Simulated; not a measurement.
# Screened interactions in TiS2 (1H sheet), part 2 of 2

How strongly is the local Coulomb interaction screened in TiS2 (1H sheet)?

Non-magnetic PBE, then constrained RPA, plane waves, PAW.

So far. Step 2 (PBE bands and orbital weights): The gap is indirect, with the least direct gap 0.29 eV higher. Step 3 (Constrained RPA: Ti d, bands c1 to c5, 6×6×1 mesh …): On the Ti d shell, screening brings the on-site interaction from 12.5 eV down to U = 2.45 eV.

## (4) Constrained RPA: Ti d + anion p, bands v6 to c5, 6×6×1 mesh, medium accuracy

Level of this step: constrained RPA on PBE, plane waves, PAW.

File input.yaml:

```yaml
crystal:
  lattice:
    - [-2.89430591, 1.6710283, 0.0]
    - [0.0, -3.34205659, 0.0]
    - [0.0, 0.0, 30.0017365]
  atoms:
    - { symbol: Ti, position: [0.0, 0.0, 0.3131624804] }
    - { symbol: S, position: [0.3333333333, 0.6666666667, 0.363427911] }
    - { symbol: S, position: [0.3333333333, 0.6666666667, 0.2628970498] }
  periodic: [true, true, false]
kpoints:
  mp_grid: { grid: [12, 12, 1] }
hamiltonian:
  xc: pbe
scf:
  occupations: { method: gaussian, width: 0.08 }
  n_extra_bands: 19
  max_iter: 150
  lower_state_search: "off"
output:
  crpa:
    kmesh: [6, 6, 1]
    target_bands: [v6, c5]
    projections: [{ species: Ti, l: d, shell: 3 }, { species: S, l: p, shell: 3 }]
  local_orbitals:
    kmesh: [12, 12, 1]
    orbitals: [{ species: Ti, l: d, shell: 3 }, { species: S, l: p, shell: 3 }]
    window: { bands: [v6, c5] }
    seedname: lo
```

Command:

```console
> dft run input.yaml --threads 4 --pin off --max-ram 14745MiB --backend cpu --events-out ev --progress --plain --runs-dir out
```

Numbers of over 12 decimals in the logs are rounded to 6 here.

What it wrote:

```text
[...]
Crystal: 3 atoms, lattice volume = 290.205 Å³
Basis set: ecut = 420 eV, 5741 PW (Γ)
Bands: 31, of which v1, the nominal top of the filled ones, is band 12 counted from 1 (11 counted from 0)
Symmetry: 12 space group operations
[...]
k-points: 19 of 144 (time reversal used)
[...]
SCF iter   1: F=—  HF=-4307.259143 eV  |F-HF|=—  |Δ(HF+E_count)|=         —  Δρ=2.89e-3  dr2=4.80e-2  ethr=1.77e-3  ⟨swp⟩=10.7  Hψ=4613  notcnv=0  defer=125
[...]
SCF iter   8: F=-4307.258062 eV  HF=-4307.258062 eV  |F-HF|=3.71e-8  |Δ(HF+E_count)|=   2.03e-8  Δρ=3.96e-6  dr2=5.92e-8  ethr=4.17e-10  ⟨swp⟩=18.2  Hψ=5938  notcnv=0
SCF 1 converged in 8 iterations: F = -4307.258062 eV  dr2 = 5.92e-8
[...]
cRPA screening: q 1/36
cRPA screening: q 2/36
cRPA screening: q 4/36 (q-point 3)
cRPA screening: q 6/36 (q-point 4)
cRPA screening: q 7/36
cRPA screening: q 11/36 (q-point 8)
cRPA screening: q 15/36 (q-point 9)
cRPA screening: q 19/36 (q-point 13)
cRPA screening: q 23/36 (q-point 14)
cRPA screening: q 27/36 (q-point 15)
cRPA screening: q 29/36 (q-point 18)
cRPA screening: q 31/36 (q-point 19)
cRPA screening: q 33/36 (q-point 20)
SCF converged after 8 iterations
Free energy (F): -4307.258062 eV
[...]
Internal energy: -4307.258062 eV  (E = F + TS)
E sigma→0 (E₀):  -4307.258062 eV
Fermi energy:    -6.407707 eV
[...]
--- Band table (eV; the first three rows and the last of 19) ---
  k-point 0: bands = [... 8 lower, -7.9605, -7.2027, -7.0067, -7.0067, -4.9706, -3.5380, -3.5380, -3.3010, ... 15 higher]
  k-point 1: bands = [... 8 lower, -7.9120, -7.5132, -7.1342, -6.8659, -5.0503, -3.6376, -3.4525, -3.4156, ... 15 higher]
  k-point 2: bands = [... 8 lower, -8.0500, -7.7800, -7.4395, -6.8615, -5.3194, -3.6827, -3.6589, -3.6116, ... 15 higher]
  k-point 18: bands = [... 8 lower, -9.8341, -9.2132, -8.6960, -7.2699, -5.4249, -4.4285, -3.2411, -3.0318, ... 15 higher]
  ° read free of the cell's end (the report's vacuum.weakly_bound_levels)
[...]
χ-basis size per q: N_G = 1019..1059
[...]
Each shell's averages of U are screened by what lies outside the whole window alone: parameters of one model of all the shells.
[...]
screened: U = 9.3052 eV, U' = 8.3803 eV, J = 0.4641 eV
      screened, to within: U = 3.8e-2 eV, U' = 3.8e-2 eV, J = 6.2e-4 eV
      bare: V = 16.6673 eV, V' = 15.5181 eV, J = 0.5722 eV
    Site 1, 3P, 3 of 3 p orbitals (Wannier functions 6, 7, 8; wannier90's mr 1, 2, 3):
      screened: U = 7.2270 eV, U' = 6.2974 eV, J = 0.4690 eV
      screened, to within: U = 1.9e-2 eV, U' = 1.9e-2 eV, J = 7.0e-4 eV
      bare: V = 12.4639 eV, V' = 11.0968 eV, J = 0.6889 eV
    Site 2, 3P, 3 of 3 p orbitals (Wannier functions 9, 10, 11; wannier90's mr 1, 2, 3):
      screened: U = 7.2270 eV, U' = 6.2974 eV, J = 0.4690 eV
      screened, to within: U = 1.9e-2 eV, U' = 1.9e-2 eV, J = 7.0e-4 eV
      bare: V = 12.4639 eV, V' = 11.0968 eV, J = 0.6889 eV
[...]
```

It took 6.8 min on 4 threads of Arm Neoverse V1, shared host; peak memory 2 GiB.

This step gave:

```yaml
u: 9.305 eV
u_prime_inter_orbital: 8.380 eV
j: 0.4641 eV
bare_v: 16.67 eV
bare_j: 0.5722 eV
stated_bound_on_u: 0.03777 eV
u_over_bare_v: 0.5583
electrons_in_the_window: 12
head_of_the_constrained_inverse_dielectric_matrix: 0.8485
least_eigenvalue_of_the_projection_s_overlap: 0.7273
target_functions: 11
bands_in_the_sums: 34
r_m_s_miss_of_the_model_bands: 8.12e-5 eV
width_of_the_target_bands: 8.783 eV
weight_of_the_projected_orbitals_in_the_window: 0.9487
```

On the Ti d shell, screening brings the on-site interaction from 16.7 eV down to U = 9.31 eV.

Kanamori averages over each shell's functions. Crpa shells, by row:

| site | element | shell | orbitals | U (eV) | U' (eV) | J (eV) | bare V (eV) | bare V' (eV) | bare J (eV) | bound on U (eV) |
| --- | --- | --- | --- | --- | --- | --- | --- | --- | --- | --- |
| 1 | Ti | 3D | 5 | 9.305 | 8.38 | 0.4641 | 16.67 | 15.52 | 0.5722 | 0.03777 |
| 2 | S | 3P | 3 | 7.227 | 6.297 | 0.469 | 12.46 | 11.1 | 0.6889 | 0.01804 |
| 3 | S | 3P | 3 | 7.227 | 6.297 | 0.469 | 12.46 | 11.1 | 0.6889 | 0.01804 |

Projected local orbitals of the target window. Electronic bands along the path, in eV, zero at the Fermi level; v1 is the highest filled band, c1 the lowest empty one:

| point | v4 | v3 | v2 | v1 | c1 | c2 | c3 | c4 |
| --- | --- | --- | --- | --- | --- | --- | --- | --- |
| Γ | -1.55 | -0.80 | -0.60 | -0.60 | 1.44 | 2.87 | 2.87 | 3.11 |
| halfway | -2.31 | -1.38 | -1.19 | -0.57 | 0.71 | 2.56 | 2.68 | 2.95 |
| M | -3.00 | -1.94 | -0.86 | -0.73 | 0.41 | 2.28 | 2.64 | 3.79 |
| halfway | -2.95 | -2.15 | -1.95 | -0.77 | 0.70 | 2.26 | 2.81 | 3.54 |
| K | -3.43 | -2.81 | -2.29 | -0.86 | 0.98 | 1.98 | 3.17 | 3.38 |
| halfway | -2.50 | -1.84 | -1.43 | -0.42 | 0.60 | 2.43 | 2.69 | 2.82 |
| Γ | -1.55 | -0.80 | -0.60 | -0.60 | 1.44 | 2.87 | 2.87 | 3.11 |

The same for Kohn-Sham, solved directly:

| point | v4 | v3 | v2 | v1 | c1 | c2 | c3 | c4 |
| --- | --- | --- | --- | --- | --- | --- | --- | --- |
| Γ | -1.55 | -0.80 | -0.60 | -0.60 | 1.44 | 2.87 | 2.87 | 3.11 |
| M | -3.00 | -1.94 | -0.86 | -0.73 | 0.41 | 2.28 | 2.64 | 3.79 |
| K | -3.43 | -2.81 | -2.29 | -0.86 | 0.98 | 1.98 | 3.17 | 3.38 |
| Γ | -1.55 | -0.80 | -0.60 | -0.60 | 1.44 | 2.87 | 2.87 | 3.11 |

Onsite levels, by row:

| orbital | level less Fermi level (eV) |
| --- | --- |
| Ti1 dz2 | 1.055 |
| Ti1 dxz | 1.563 |
| Ti1 dyz | 1.563 |
| Ti1 dx2-y2 | 0.9522 |
| Ti1 dxy | 0.9522 |
| S2 pz | -1.135 |
| S2 px | -1.208 |
| S2 py | -1.208 |
| S3 pz | -1.135 |
| S3 px | -1.208 |
| S3 py | -1.208 |

Largest distinct elements between sites. Hoppings, by row:

| from | to | cell | distance (Å) | t (eV) |
| --- | --- | --- | --- | --- |
| S2 px | Ti1 dxz | 1 1 0 | 2.449 | 1.248 |
| S3 pz | S2 pz | 0 0 0 | 3.016 | 1.23 |
| S2 py | Ti1 dxy | 1 1 0 | 2.449 | -0.8399 |
| S2 py | Ti1 dyz | 0 1 0 | 2.449 | 0.8235 |
| S3 py | S3 py | 0 1 0 | 3.342 | 0.7725 |
| S3 px | Ti1 dx2-y2 | 0 0 0 | 2.449 | 0.7445 |
| S3 px | Ti1 dyz | 0 0 0 | 2.449 | -0.7354 |
| Ti1 dxz | S3 pz | -1 -1 0 | 2.449 | 0.7162 |
| S3 pz | Ti1 dyz | 0 1 0 | 2.449 | 0.6202 |
| S2 pz | Ti1 dz2 | 0 1 0 | 2.449 | -0.5726 |
| Ti1 dx2-y2 | S2 pz | -1 -1 0 | 2.449 | 0.5639 |
| S3 px | S3 px | -1 -1 0 | 3.342 | 0.5606 |

## (5) The windows together

Times are wall times on 4 threads of Arm Neoverse V1, shared host, good to a factor of about two.

| target | bands | functions | width (eV) | bare V (eV) | U (eV) | U′ (eV) | J (eV) | U/V | time |
| --- | --- | --- | --- | --- | --- | --- | --- | --- | --- |
| Ti d | c1–c5 | 5 | 3.70 | 12.53 | 2.45 | 1.88 | 0.27 | 0.20 | 2.3 min |
| Ti d + anion p | v6–c5 | 11 | 8.78 | 16.67 | 9.31 | 8.38 | 0.46 | 0.56 | 6.8 min |

## (6) Results

```
Ti d           : U 2.45 eV, U′ 1.88 eV, J 0.27 eV, bare V 12.5 eV
Ti d + anion p : U 9.31 eV, U′ 8.38 eV, J 0.46 eV, bare V 16.7 eV
method         : constrained RPA on non-magnetic PBE, 6×6×1 mesh, static; search for lower states off
```

For Ti d, screening cuts the on-site interaction from 12.53 eV to 2.45 eV. U − 2J differs from U′ by +0.04 eV, so the Kanamori relation holds well. U is 0.66 times the width of the target bands. With the window Ti d + anion p U becomes 9.31 eV and the bare V 16.67 eV, so U/V goes from 0.20 to 0.56. The window Ti d is empty, so it holds no transition to leave out and its U is the fully screened RPA value. The parent state is non-magnetic and the interaction static (zero frequency); U depends on the window and the orbitals, so it belongs to this model alone. A window that holds the anion p bands defines a model with explicit ligands; its U belongs to that model and is not the U of DFT+U.

[Paths, hosts, dates, memory and timing lines, banners, echoed tables and standing remarks are left out of the program output.]

[Logs are printed without paths, hosts, clocks, repeated set-up lines and the standing remarks that a program may print on its own settings, such as how far it seeks lower states.]

[Runs of the session that timed out or met a known fault of the program may be left out.]

[Hosts, paths, dates, database ids (printed as entryN), source tags and the programs' standing remarks are cut or masked in the printed files.]
